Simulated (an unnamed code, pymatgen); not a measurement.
**Powder patterns of Li₂TlBr₃ with pymatgen**

Aim: the powder lines of Li2TlBr3, from the structure by a short script. The structure is made up (other elements in a known structure type) and was relaxed with DFT (PBE) in that symmetry; it need not be stable.

Library: pymatgen 2026.9.24; kinematic powder neutron diffraction, constant wavelength, bound coherent scattering lengths of natural elements, Lorentz factor 1/(sin² θ cos θ), nuclear scattering alone.

## Run 1: neutrons of λ = 1.5402 Å

run.py:

```python
from pymatgen.analysis.diffraction.neutron import NDCalculator
from pymatgen.core import Lattice, Structure

s = Structure.from_spacegroup(
    "Immm", Lattice.orthorhombic(4.32309, 5.60351, 13.59657),
    ["Tl", "Br", "Br", "Li"],
    [[0.5, 0, 0],
     [0, 0.5, 0],
     [0.5, 0.5, 0.70207],
     [0.5, 0, 0.69069]], tol=1e-3)
print(s.composition.formula, "|", len(s), "sites | density %.3f g/cm^3" % s.density)
calc = NDCalculator(wavelength=1.5402, debye_waller_factors={"Tl": 0.63, "Br": 1.06, "Li": 1.96})
pat = calc.get_pattern(s, two_theta_range=(10, 60))
print("2theta      d       I   hkl x multiplicity")
for tt, d, i, hkls in zip(pat.x, pat.d_hkls, pat.y, pat.hkls):
    if i >= 1:
        print("%7.3f %7.4f %7.2f  " % (tt, d, i) + " ".join("(" + " ".join(map(str, h["hkl"])) + ")x%d" % h["multiplicity"] for h in hkls))
```

```console
$ python run.py
```

```text
Li4 Tl2 Br6 | 12 sites | density 4.618 g/cm^3
2theta      d       I   hkl x multiplicity
 13.009  6.7983    7.40  (0 0 2)x2
 17.097  5.1808    9.16  (0 1 1)x4
 25.247  3.5238   10.93  (0 1 3)x4
 26.189  3.3991   14.49  (0 0 4)x2
 28.503  3.1282    5.30  (1 0 3)x4
 29.180  3.0572  100.00  (1 1 2)x8
 31.908  2.8018   15.63  (0 2 0)x2
 34.590  2.5904    2.11  (0 2 2)x4
 36.695  2.4465   13.32  (0 1 5)x4
 37.240  2.4119    7.84  (1 1 4)x8
 39.092  2.3018    1.99  (1 0 5)x4
 39.734  2.2661    4.29  (0 0 6)x2
 41.734  2.1620   11.57  (0 2 4)x4
 41.743  2.1615    9.25  (2 0 0)x2
 43.307  2.0870    4.81  (1 2 3)x8
 43.906  2.0599    1.33  (2 0 2)x4
 45.416  1.9949    2.70  (2 1 1)x8
 48.104  1.8895    4.61  (1 1 6)x8
 49.186  1.8505    1.16  (0 3 1)x4
 49.412  1.8425    5.39  (2 1 3)x8
 49.621  1.8352    2.49  (0 1 7)x4
 49.948  1.8240    8.18  (2 0 4)x4
 51.315  1.7786    2.31  (1 2 5)x8
 51.527  1.7717    2.72  (1 0 7)x4
 51.835  1.7619    5.18  (0 2 6)x4
 52.967  1.7269    2.32  (0 3 3)x4
 53.485  1.7114   11.55  (2 2 0)x4
 55.187  1.6626   28.40  (1 3 2)x8
 55.293  1.6596    1.71  (2 2 2)x8
 56.773  1.6199   11.30  (2 1 5)x8
 58.992  1.5641    4.09  (2 0 6)x4
```

Run time: 1.3 s on 4 threads of Arm Neoverse V2 (shared host), peak memory 0.16 GiB.

31 lines are printed; the strongest is 112 at 29.18° (d = 3.057 Å).

**Reading.** The cell of run 1 is orthorhombic, Immm. All indices obey h+k+l=2n, so the lattice is body-centred (I). The space group sets no further condition on zones or rows. Absences alone leave I222, I2_12_12_1, I2mm, Im2m, Imm2 and Immm; intensities must choose among them. The listed lines don't settle it: they also obey conditions that the true group lacks (for one, hk0: k=2n), since the lines that break them are weak, overlapped or out of range. Groups such as I2mb, Im2a, Imma and Immb, each with conditions of its own, can't be excluded from this list.

[Logs are printed without paths, hosts, clocks, repeated set-up lines and the standing remarks that a program may print on its own settings, such as how far it seeks lower states.]

[A formula made up here can match a known compound.]
